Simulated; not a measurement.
Computed results, one entry a study.

```
! title: Simulated STM of V(100)-c(2x2)-In, hollow site
! method: plane-wave DFT, PBE, built-in PAW; Tersoff-Hamann images (and 1 further level or step)
! program: unnamed code
! settings of one run: cutoff 420 eV, 14×14×1 k-mesh, Fermi-Dirac occupations, smearing width 0.05 eV, surface V(100)-c(2x2)-In, hollow site, biases (-0.1, -0.5, -1, 0.1, 0.5, 1) V, heights (3.5) Å, PAW set soft 2
! cost: 4 runs, 4.9 min in all on 4 threads of Arm Neoverse V2, shared host (the runs of this entry)
! notes: This run has no spin polarisation, although V can carry a moment. The program’s warnings: xc potential rough in thin density. Windows of 0.1 eV or less hold few states of the mesh, so their images are sensitive to sampling. The in-plane cell was held at the value typed in, not relaxed. The main runs have no spin polarisation; a magnetic state could lie lower and would change these results. Spin-orbit coupling is left out, which matters for the bands of elements this heavy.
! work function: 4.12 eV
! filled states, sample bias -0.1 V, setpoint the mean density at 3.5 Å: corrugation 0.99 Å, highest over In
! filled states, sample bias -0.5 V, setpoint the mean density at 3.5 Å: corrugation 0.82 Å, highest over In
! filled states, sample bias -1 V, setpoint the mean density at 3.5 Å: corrugation 0.78 Å, highest over In
! empty states, sample bias +0.1 V, setpoint the mean density at 3.5 Å: corrugation 0.66 Å, highest over In
! empty states, sample bias +0.5 V, setpoint the mean density at 3.5 Å: corrugation 0.66 Å, highest over In
! empty states, sample bias +1 V, setpoint the mean density at 3.5 Å: corrugation 0.83 Å, highest over In
CELL_PARAMETERS angstrom
4.27092 0.00000 0.00000
0.00000 4.27092 0.00000
0.00000 0.00000 25.15906
ATOMIC_POSITIONS crystal
V 0.00000 0.00000 0.33785
V 0.50000 0.50000 0.33785
V 0.00000 0.50000 0.39787
V 0.50000 0.00000 0.39787
V 0.00000 0.00000 0.45590
V 0.50000 0.50000 0.45590
V 0.00000 0.50000 0.51546
V 0.50000 0.00000 0.51806
V 0.00000 0.00000 0.56816
V 0.50000 0.50000 0.56816
In 0.50000 0.00000 0.64715
```

[Logs are printed without paths, hosts, clocks, repeated set-up lines and the standing remarks that a program may print on its own settings, such as how far it seeks lower states.]

[Hosts, paths, dates, database ids (printed as entryN), source tags and the programs' standing remarks are cut or masked in the printed files.]
